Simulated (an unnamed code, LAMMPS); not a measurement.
# A ladder of settings on glassy nearly rigid 75SiO2-25ZnO (mol %) at 1800 K (143 atoms), part 2 of 3

One fixed geometry of glassy nearly rigid 75SiO2-25ZnO (mol %) at 1800 K (143 atoms) is solved on a ladder of settings. A setting counts as converged where the r.m.s. difference of forces stays under 1 % of the r.m.s. force.

unnamed code; Kohn-Sham DFT, PBE, PAW (set soft_2), plane waves.

The cell: 39 Si, 13 Zn and 91 O. The network of bonds at the start is that of the classical potential that made the cell. Only the Γ point is sampled in the main run, in a cell whose shortest periodic width is 13 Å.

So far. Step 4 (K-mesh 2×2×2): Forces differ from the reference by 2.5 meV/Å r.m.s., 0.095 % of their size, well within a tolerance of 1 %; the energy by -0.44 meV/atom and the gap by -0.013 eV. It took 5.1 min and 11 cycles; the reference's time can't be set against it, since the two runs asked for unlike analyses. Step 5 (Functional BLYP): Forces differ from the reference by 57 meV/Å r.m.s., 2.1 % of their size; the pressure by +1.6 GPa and the gap by -0.025 eV.

### 6. Cutoff 250 eV

The basis is cut, and this run measures the price in accuracy. It goes from 420 to 250 eV.

This step: Kohn-Sham DFT, PBE, PAW (set soft_2), plane waves (unnamed code).

Contents of input.yaml:

```yaml
crystal:
  lattice:
    - [12.7717, 0.0, 0.0]
    - [0.0, 12.7717, 0.0]
    - [0.0, 0.0, 12.7717]
  atoms:
    [... the 143 atom lines of step 3 ...]
kpoints:
  mp_grid: { grid: [1, 1, 1] }
hamiltonian:
  xc: pbe
scf:
  occupations: { method: fermi_dirac, width: 0.155 }
output:
  forces: true
  stress: true
  populations: true
  dos:
    method: { smearing: { sigma: 0.08 } }
    de: 0.1
    projected: { site_lists: { O: [O], Si: [Si], Zn: [Zn] } }
  eigenvalues: true
basis:
  ecutwfc: "250 eV"
```

Run with:

```sh
$ dft run input.yaml --threads 8 --pin off --max-ram 15872MiB --backend cpu --events-out ev --progress --plain --runs-dir out
```

Numbers of over 12 decimals in the logs are rounded to 6 here.

The log of the run:

```text
Warning: basis.ecutwfc = 250 eV is below the records' recommended 420 eV, and the density's cutoff is lower with it unless basis.ecutrho_ratio is high enough to keep the records' density cutoff: compare with a run at a higher cutoff
[...]
Crystal: 143 atoms, lattice volume = 2083.273 Å³
Basis set: ecut = 250 eV, 18805 PW (Γ), exchange–correlation on 144×144×144 points (8 copies of the dense FFT grid, shifted against one another)
Bands: 585, of which v1, the nominal top of the filled ones, is band 429 counted from 1 (428 counted from 0)
Symmetry: 1 space group operations
[...]
k-points: 1
[...]
SCF iter   1: F=—  HF=-119482.736854 eV  |F-HF|=—  |Δ(HF+E_count)|=         —  Δρ=4.92e-2  dr2=1.65e1  ethr=1.77e-3  ⟨swp⟩=6.0  Hψ=2592  notcnv=0  defer=42
[...]
SCF iter  12: F=-119477.356949 eV  HF=-119477.356949 eV  |F-HF|=4.63e-9  |Δ(HF+E_count)|=   3.75e-8  Δρ=1.03e-6  dr2=2.38e-8  ethr=1.17e-11  ⟨swp⟩=12.0  Hψ=3210  notcnv=0
SCF 1 converged in 12 iterations: F = -119477.356949 eV  dr2 = 2.38e-8
[...]
SCF converged after 12 iterations
Free energy (F): -119477.356949 eV
[...]
Internal energy: -119477.287439 eV  (E = F + TS)
E sigma→0 (E₀):  -119477.322194 eV
Entropy (-TS):   -0.069510 eV (-0.486 meV/atom)
Fermi energy:    4.256287 eV
[...]
--- Forces (eV/Å), atoms counted from 1 ---
  atom   1  Si    -0.96651571     1.48296745     2.85096488
  atom   2  Si     1.39039282     0.27727455    -8.88338013
  atom   3  Si    -7.75875115    -4.47730673     1.31180058
  atom   4  Si    -1.49558320     1.16547055    -5.17847180
  atom   5  Si     1.36357777     6.15785432    -0.76655797
  atom   6  Si     2.76926557     1.96555834    -3.76354321
  atom   7  Si    -4.70626729     1.54650418     5.43020110
  atom   8  Si     2.79986231    -0.91826580     0.28084193
  atom   9  Si    -1.06279681     0.86294101    -0.13641665
  atom  10  Si     4.42942845     0.57410761     0.01711490
  atom  11  Si     3.62973487     0.79831493    -2.58448392
  atom  12  Si     6.10775498    -0.57285188     2.23794573
  atom  13  Si    -3.29983199     1.42942171    -2.60475985
  atom  14  Si     0.12034603    -2.42166976    -4.54688877
[...]
atom 142  O      1.54820490    -0.78522939    -3.96434210
  atom 143  O      1.60509411     0.22786757     1.75153084
  max |Σ_I F_I| component: 1.71e-3 eV/Å
--- Stress (GPa, compression-positive) ---
        2.582107      -2.216021      -0.650536
       -2.216021       3.347754       1.997926
       -0.650536       1.997925       6.720651
  P = ⅓ Tr σ = 4.2168 GPa (42.168 kbar)
--- Band table (eV) ---
[...]
--- Löwdin populations: 143 sites ---
  site symbol       q [e]
     0     Si      2.2082
     1     Si      2.2532
     2     Si      2.2134
[...]
142      O      6.8341
  spilling = 0.010833 (of n_electrons = 858.000000)
```

Elapsed: 18 s, on 8 threads of Arm Neoverse V2, shared host; peak memory 1.8 GiB; 2.2 min of CPU time.

The program notes that the cutoff lies under the one recommended for these potentials.

Forces differ from the reference by 174 meV/Å r.m.s., 6.5 % of their size, far over a tolerance of 1 %; the energy by +1254 meV/atom, the pressure by +1.2 GPa and the gap by -0.067 eV. The setting is coarser than the default on purpose.

### 7. Dispersion D3(BJ)+ATM

Semilocal functionals miss long-range dispersion, so a term for it is added. Such a term doesn't depend on the density, so the levels stay.

This step: Kohn-Sham DFT, PBE+D3(BJ) with three-body term, PAW (set soft_2), plane waves (unnamed code).

Edit input.yaml of step 6 so:

```diff
@@ -11,2 +11,3 @@
   xc: pbe
+  dispersion: d3bjatm
 scf:
@@ -22,3 +23 @@
   eigenvalues: true
-basis:
-  ecutwfc: "250 eV"
```

The log of the run:

```text
[...]
Crystal: 143 atoms, lattice volume = 2083.273 Å³
Basis set: ecut = 420 eV, 40651 PW (Γ), exchange–correlation on 180×180×180 points (8 copies of the dense FFT grid, shifted against one another)
Bands: 585, of which v1, the nominal top of the filled ones, is band 429 counted from 1 (428 counted from 0)
Symmetry: 1 space group operations
[...]
k-points: 1
[...]
SCF iter   1: F=—  HF=-119674.944985 eV  |F-HF|=—  |Δ(HF+E_count)|=         —  Δρ=3.34e-3  dr2=4.78e-1  ethr=1.77e-3  ⟨swp⟩=6.0  Hψ=2517  notcnv=0  defer=101
[...]
SCF iter  10: F=—  HF=-119674.845366 eV  |F-HF|=—  |Δ(HF+E_count)|=   1.06e-7  Δρ=2.78e-6  dr2=1.64e-7  ethr=9.99e-11  ⟨swp⟩=2.0  Hψ=887  notcnv=0  defer=103
SCF iter  11: F=-119674.845366 eV  HF=-119674.845366 eV  |F-HF|=4.03e-9  |Δ(HF+E_count)|=   7.23e-8  Δρ=1.24e-6  dr2=3.32e-8  ethr=1.17e-11  ⟨swp⟩=16.0  Hψ=3386  notcnv=0
SCF 1 converged in 11 iterations: F = -119674.845366 eV  dr2 = 3.32e-8
[...]
SCF converged after 11 iterations
Free energy (F): -119674.845366 eV
[...]
Internal energy: -119674.787012 eV  (E = F + TS)
E sigma→0 (E₀):  -119674.816189 eV
Entropy (-TS):   -0.058355 eV (-0.408 meV/atom)
Fermi energy:    4.287055 eV
[...]
Σ components = -119674.845366   (vs F -119674.845366, Δ=0.00e0)
--- Forces (eV/Å), atoms counted from 1 ---
  atom   1  Si    -0.91457716     1.62300694     2.80216940
  atom   2  Si     1.36227423     0.22571154    -9.10181992
  atom   3  Si    -8.14093459    -4.60094307     1.21121012
  atom   4  Si    -1.53505989     1.21810366    -5.17855058
[...]
atom 143  O      1.54193404     0.04396921     1.63694866
  max |Σ_I F_I| component: 9.37e-5 eV/Å
--- Stress (GPa, compression-positive) ---
       -0.202081      -1.999656      -0.623684
       -1.999657       0.783819       2.143995
       -0.623684       2.143994       4.218038
  P = ⅓ Tr σ = 1.5999 GPa (15.999 kbar)
--- Band table (eV) ---
[...]
--- Löwdin populations: 143 sites ---
  site symbol       q [e]
     0     Si      2.2418
     1     Si      2.2860
     2     Si      2.2450
[...]
142      O      6.8035
  spilling = 0.012164 (of n_electrons = 858.000000)
```

Wall time 29 s (8 threads); peak memory 3.3 GiB; 3.7 min of CPU time.

Forces differ from the reference by 9.3 meV/Å r.m.s., 0.34 % of their size; the pressure by -1.4 GPa.

### 8. Support functions medium

The cell is solved in localised support functions. Besides, the program derives a nominal cutoff of 464 eV for this run, against the reference's 420.

This step: Kohn-Sham DFT, PBE, PAW (set soft_2), localised support functions (medium) (unnamed code).

input.yaml, the sections that differ from step 7:

```yaml
hamiltonian:
  xc: pbe
scf:
  occupations: { method: fermi_dirac, width: 0.155 }
  eigensolver: { kind: { support_functions: { accuracy: medium } } }
  max_iter: 150
output:
  forces: true
  stress: true
  populations: true
  dos:
    method: { smearing: { sigma: 0.15 } }
    de: 0.1
    projected: { site_lists: { O: [O], Si: [Si], Zn: [Zn] } }
  eigenvalues: true
# crystal, kpoints: as in step 7
```

The log of the run:

```text
Warning: scf.eigensolver.kind.support_functions: disabling space-group detection — the functions' gradient is summed over unrotated k-points, so no spatial operation reduces the k-mesh or symmetrises the density; time reversal is kept, so that k and −k are solved as one point where they differ and the mesh holds both, and exact exchange and, on two spinor components, a DFT+U term hold to it where the run has them: [...]
Warning: basis.ecutwfc = 464 eV, auto-derived: no grid that the accuracy of the support functions lays serves the files at the lower one that their records recommend; a deck with other species or settings can derive another value
settings of this run that can trade accuracy for cost: scf.eigensolver.kind.support_functions [...]
[...]
Crystal: 143 atoms, lattice volume = 2083.273 Å³
Basis set: ecut = 464 eV, 47257 PW (Γ), exchange–correlation on 180×180×180 points (8 copies of the dense FFT grid, shifted against one another)
Bands: 530, of which v1, the nominal top of the filled ones, is band 429 counted from 1 (428 counted from 0)
Symmetry: 1 space group operations
k-points: 1
[...]
SCF iter   1: F=—  HF=-119641.472078 eV  |F-HF|=—  |Δ(HF+E_count)|=         —  Δρ=1.21e-1  dr2=2.69e2  ethr=1.00e-1
[...]
SCF iter  16: F=—  HF=-119657.408444 eV  |F-HF|=—  |Δ(HF+E_count)|=   3.10e-3  Δρ=1.23e-5  dr2=2.01e-6  ethr=4.91e-10  κ⁻¹=7.5e-5(r=7)
SCF iter  17: F=-119657.410971 eV  HF=-119657.410972 eV  |F-HF|=8.86e-7  |Δ(HF+E_count)|=   2.53e-3  Δρ=6.13e-6  dr2=5.58e-7  ethr=2.34e-10
SCF 1 converged in 17 iterations: F = -119657.449911 eV  dr2 = 5.58e-7
[...]
output.dos: on the support functions the solved levels are converged up to 6.124 eV from the Fermi level, so that the curves end at 5.275 eV, below the run's highest bands: a larger scf.n_extra_bands or scf.max_iter (beside forces or a stress its default or more) can extend them
SCF converged after 17 iterations
Stability not checked: this state was not tested for a lower state beside it, because the mixer in use, unlike msr1, does not test its closes by its own steps (another_mixer; see scf.mixing.algorithm and scf.lower_state_search)
Free energy (F): -119657.449911 eV
[...]
Internal energy: -119657.391742 eV  (E = F + TS)
E sigma→0 (E₀):  -119657.420826 eV
Entropy (-TS):   -0.058168 eV (-0.407 meV/atom)
Fermi energy:    4.287352 eV
[...]
Σ components = -119657.449911   (vs F -119657.449911, Δ=0.00e0)
--- Forces (eV/Å), atoms counted from 1 ---
  atom   1  Si    -0.93503068     1.62344537     2.79537138
  atom   2  Si     1.36220420     0.23311419    -9.12472672
  atom   3  Si    -8.16251191    -4.60828480     1.22475659
  atom   4  Si    -1.55829598     1.23901349    -5.17756314
[...]
atom 143  O      1.54947082     0.04082693     1.63513899
  max |Σ_I F_I| component: 2.91e-3 eV/Å
--- Stress (GPa, compression-positive) ---
        1.217106      -2.012478      -0.608064
       -2.012479       2.214459       2.132249
       -0.608062       2.132246       5.639285
  P = ⅓ Tr σ = 3.0236 GPa (30.236 kbar)
--- Band table (eV) ---
[...]
--- Löwdin populations: 143 sites ---
  site symbol       q [e]
     0     Si      2.2424
     1     Si      2.2866
     2     Si      2.2455
[...]
142      O      6.8030
  spilling = 0.012197 (of n_electrons = 858.000000)
[...]
```

Wall time 2.4 min (8 threads); peak memory 4.6 GiB; 19 min of CPU time.

The program notes that the band table was not solved further than the SCF left it and it switched symmetry off.

Keys that differ from the reference: support_functions.accuracy = "medium" and scf.max_iter = 150.

Forces differ from the reference by 1.1 meV/Å r.m.s., 0.040 % of their size, well within a tolerance of 1 %; the energy by -5.2 meV/atom. It took 2.4 min and 17 cycles; the reference's time can't be set against it, since the two runs asked for unlike analyses.

### 9. Functional revPBE

This functional strengthens the gradient correction of exchange, which tends to weaken binding against PBE.

This step: Kohn-Sham DFT, revPBE, PAW (set soft_2), plane waves (unnamed code).

input.yaml, the sections that differ from step 8:

```yaml
hamiltonian:
  xc: revpbe
scf:
  occupations: { method: fermi_dirac, width: 0.155 }
output:
  forces: true
  stress: true
  populations: true
  dos:
    method: { smearing: { sigma: 0.08 } }
    de: 0.1
    projected: { site_lists: { O: [O], Si: [Si], Zn: [Zn] } }
  eigenvalues: true
# crystal, kpoints: as in step 8
```

The log of the run:

```text
[...]
Crystal: 143 atoms, lattice volume = 2083.273 Å³
Basis set: ecut = 420 eV, 40651 PW (Γ), exchange–correlation on 180×180×180 points (8 copies of the dense FFT grid, shifted against one another)
Bands: 585, of which v1, the nominal top of the filled ones, is band 429 counted from 1 (428 counted from 0)
Symmetry: 1 space group operations
[...]
k-points: 1
[...]
SCF iter   1: F=—  HF=-119909.996093 eV  |F-HF|=—  |Δ(HF+E_count)|=         —  Δρ=4.58e-3  dr2=6.93e-1  ethr=1.77e-3  ⟨swp⟩=6.0  Hψ=2535  notcnv=0  defer=101
[...]
SCF iter  10: F=—  HF=-119909.864284 eV  |F-HF|=—  |Δ(HF+E_count)|=   2.92e-7  Δρ=2.56e-6  dr2=1.34e-7  ethr=1.49e-10  ⟨swp⟩=2.0  Hψ=813  notcnv=0  defer=110
SCF iter  11: F=-119909.864284 eV  HF=-119909.864284 eV  |F-HF|=1.07e-8  |Δ(HF+E_count)|=   1.27e-7  Δρ=1.51e-6  dr2=4.22e-8  ethr=1.17e-11  ⟨swp⟩=16.0  Hψ=3558  notcnv=0
SCF 1 converged in 11 iterations: F = -119909.864284 eV  dr2 = 4.22e-8
[...]
SCF converged after 11 iterations
Free energy (F): -119909.864284 eV
[...]
Internal energy: -119909.817187 eV  (E = F + TS)
E sigma→0 (E₀):  -119909.840736 eV
Entropy (-TS):   -0.047097 eV (-0.329 meV/atom)
Fermi energy:    4.482695 eV
[...]
Σ components = -119909.864284   (vs F -119909.864284, Δ=0.00e0)
--- Forces (eV/Å), atoms counted from 1 ---
  atom   1  Si    -0.94620833     1.62508661     2.84091026
  atom   2  Si     1.40433203     0.24873924    -9.20080167
  atom   3  Si    -8.24313830    -4.65756140     1.24884028
  atom   4  Si    -1.54312702     1.24963713    -5.22772028
[...]
atom 143  O      1.58874567     0.08744677     1.70547691
  max |Σ_I F_I| component: 1.12e-4 eV/Å
--- Stress (GPa, compression-positive) ---
        3.407137      -2.024073      -0.667734
       -2.024074       4.451969       2.168708
       -0.667734       2.168706       7.949114
  P = ⅓ Tr σ = 5.2694 GPa (52.694 kbar)
--- Band table (eV) ---
[...]
--- Löwdin populations: 143 sites ---
  site symbol       q [e]
     0     Si      2.2263
     1     Si      2.2718
     2     Si      2.2299
[...]
142      O      6.8108
  spilling = 0.012111 (of n_electrons = 858.000000)
```

It took 29 s on 8 threads; peak memory 3.3 GiB.

Forces differ from the reference by 57 meV/Å r.m.s., 2.1 % of their size; the pressure by +2.3 GPa and the gap by +0.074 eV.

### 10. Cutoff 500 eV

The basis is enlarged, to see how much basis error the reference still holds. It goes from 420 to 500 eV.

This step: Kohn-Sham DFT, PBE, PAW (set soft_2), plane waves (unnamed code).

input.yaml, the sections that differ from step 9:

```yaml
hamiltonian:
  xc: pbe
output:
  forces: true
  stress: true
  populations: true
  dos:
    method: { smearing: { sigma: 0.1 } }
    de: 0.1
    projected: { site_lists: { O: [O], Si: [Si], Zn: [Zn] } }
  eigenvalues: true
basis:
  ecutwfc: "500 eV"
# crystal, kpoints, scf: as in step 9
```

The log of the run:

```text
[...]
Crystal: 143 atoms, lattice volume = 2083.273 Å³
Basis set: ecut = 500 eV, 52923 PW (Γ), exchange–correlation on 192×192×192 points (8 copies of the dense FFT grid, shifted against one another)
Bands: 585, of which v1, the nominal top of the filled ones, is band 429 counted from 1 (428 counted from 0)
Symmetry: 1 space group operations
[...]
k-points: 1
[...]
SCF iter   1: F=—  HF=-119657.329995 eV  |F-HF|=—  |Δ(HF+E_count)|=         —  Δρ=3.42e-3  dr2=4.78e-1  ethr=1.77e-3  ⟨swp⟩=6.0  Hψ=2571  notcnv=0  defer=101
[...]
SCF iter  10: F=—  HF=-119657.224461 eV  |F-HF|=—  |Δ(HF+E_count)|=   9.55e-8  Δρ=2.54e-6  dr2=1.47e-7  ethr=1.16e-10  ⟨swp⟩=2.0  Hψ=813  notcnv=0  defer=103
SCF iter  11: F=-119657.224461 eV  HF=-119657.224461 eV  |F-HF|=1.79e-8  |Δ(HF+E_count)|=   9.71e-8  Δρ=1.52e-6  dr2=4.37e-8  ethr=1.17e-11  ⟨swp⟩=16.0  Hψ=3475  notcnv=0
SCF 1 converged in 11 iterations: F = -119657.224461 eV  dr2 = 4.37e-8
[...]
SCF converged after 11 iterations
Free energy (F): -119657.224461 eV
[...]
Internal energy: -119657.166259 eV  (E = F + TS)
E sigma→0 (E₀):  -119657.195360 eV
Entropy (-TS):   -0.058202 eV (-0.407 meV/atom)
Fermi energy:    4.287616 eV
[...]
Σ components = -119657.224461   (vs F -119657.224461, Δ=0.00e0)
--- Forces (eV/Å), atoms counted from 1 ---
  atom   1  Si    -0.93515621     1.62270955     2.79512395
  atom   2  Si     1.36336885     0.23422609    -9.12342255
  atom   3  Si    -8.16330605    -4.60842185     1.22503078
  atom   4  Si    -1.55789744     1.23891291    -5.17769241
[...]
atom 143  O      1.54916779     0.04124352     1.63597549
  max |Σ_I F_I| component: 1.07e-4 eV/Å
--- Stress (GPa, compression-positive) ---
        1.224947      -2.012676      -0.609291
       -2.012677       2.223194       2.132431
       -0.609292       2.132430       5.648253
  P = ⅓ Tr σ = 3.0321 GPa (30.321 kbar)
--- Band table (eV) ---
[...]
--- Löwdin populations: 143 sites ---
  site symbol       q [e]
     0     Si      2.2427
     1     Si      2.2869
     2     Si      2.2460
[...]
142      O      6.8026
  spilling = 0.012219 (of n_electrons = 858.000000)
```

It took 36 s on 8 threads; peak memory 4.1 GiB; 4.6 min of CPU time.

Forces differ from the reference by 1.2 meV/Å r.m.s., 0.043 % of their size, well within a tolerance of 1 %; the energy by -3.6 meV/atom.

### 11. Own harder PAW set (930 eV)

The potentials are swapped, which tests an error that a higher cutoff doesn't remove. The valence count goes from 858 to 962 electrons, so the frozen core changes too. Besides, the cutoff goes from 420 to 930 eV.

This step: Kohn-Sham DFT, PBE, PAW (dft set), plane waves (unnamed code).

Edit input.yaml of step 10 so:

```diff
@@ -11,2 +11,3 @@
   xc: pbe
+  pseudopotentials: { kind: paw, source: dft }
 scf:
@@ -16,3 +17,3 @@
   stress: true
-  populations: true
+  populations: intrinsic
   dos:
@@ -22,3 +23 @@
   eigenvalues: true
-basis:
-  ecutwfc: "500 eV"
```

The log of the run:

```text
[...]
Crystal: 143 atoms, lattice volume = 2083.273 Å³
Basis set: ecut = 930 eV, 133819 PW (Γ), exchange–correlation on 288×288×288 points (8 copies of the dense FFT grid, shifted against one another)
Bands: 637, of which v1, the nominal top of the filled ones, is band 481 counted from 1 (480 counted from 0)
Symmetry: 1 space group operations
[...]
k-points: 1
[...]
SCF iter   1: F=—  HF=-173906.316338 eV  |F-HF|=—  |Δ(HF+E_count)|=         —  Δρ=1.50e-1  dr2=3.46e2  ethr=3.10e-3  ⟨swp⟩=6.0  Hψ=3047  notcnv=0  defer=116
[...]
SCF iter  13: F=—  HF=-173786.945780 eV  |F-HF|=—  |Δ(HF+E_count)|=   2.54e-6  Δρ=5.73e-6  dr2=5.58e-7  ethr=2.46e-10  ⟨swp⟩=2.0  Hψ=997  notcnv=0  defer=123
SCF iter  14: F=-173786.945780 eV  HF=-173786.945780 eV  |F-HF|=5.73e-9  |Δ(HF+E_count)|=   2.11e-7  Δρ=1.94e-6  dr2=6.12e-8  ethr=1.04e-11  ⟨swp⟩=17.0  Hψ=4401  notcnv=0
SCF 1 converged in 14 iterations: F = -173786.945780 eV  dr2 = 6.12e-8
[...]
SCF converged after 14 iterations
Free energy (F): -173786.945780 eV
[...]
Internal energy: -173786.887621 eV  (E = F + TS)
E sigma→0 (E₀):  -173786.916701 eV
Entropy (-TS):   -0.058160 eV (-0.407 meV/atom)
Fermi energy:    4.549131 eV
[...]
Σ components = -173786.945780   (vs F -173786.945780, Δ=0.00e0)
--- Forces (eV/Å), atoms counted from 1 ---
  atom   1  Si    -0.93643390     1.62130442     2.79300885
  atom   2  Si     1.34179566     0.23566310    -9.10615442
  atom   3  Si    -8.12480037    -4.59781920     1.22197898
  atom   4  Si    -1.55746608     1.23543443    -5.17180696
[...]
atom 143  O      1.55045066     0.04165426     1.63365973
  max |Σ_I F_I| component: 4.46e-5 eV/Å
--- Stress (GPa, compression-positive) ---
        1.165767      -2.017711      -0.604099
       -2.017711       2.153535       2.130606
       -0.604099       2.130606       5.578816
  P = ⅓ Tr σ = 2.9660 GPa (29.660 kbar)
--- Band table (eV) ---
[...]
--- intrinsic populations: 143 sites ---
  site symbol       q [e]
     0     Si      2.2098
     1     Si      2.2533
     2     Si      2.2123
[...]
142      O      6.9300
  spilling = 0.000000 (of n_electrons = 962.000000)
```

Run time: 2 min. Hardware: 8 threads; peak memory 10 GiB; 16 min of CPU time.

Keys that differ from the reference: hamiltonian.pseudopotentials.kind = "paw" and hamiltonian.pseudopotentials.source = "dft".

Forces differ from the reference by 9.3 meV/Å r.m.s., 0.34 % of their size; the pressure by -0.051 GPa. It took 2 min and 14 cycles; the reference's time can't be set against it, since the two runs asked for unlike analyses.

(Part 2 of 3 ends here.)

[Logs are printed without paths, hosts, clocks, repeated set-up lines and the standing remarks that a program may print on its own settings, such as how far it seeks lower states.]

[Hosts, paths, dates, database ids (printed as entryN), source tags and the programs' standing remarks are cut or masked in the printed files.]
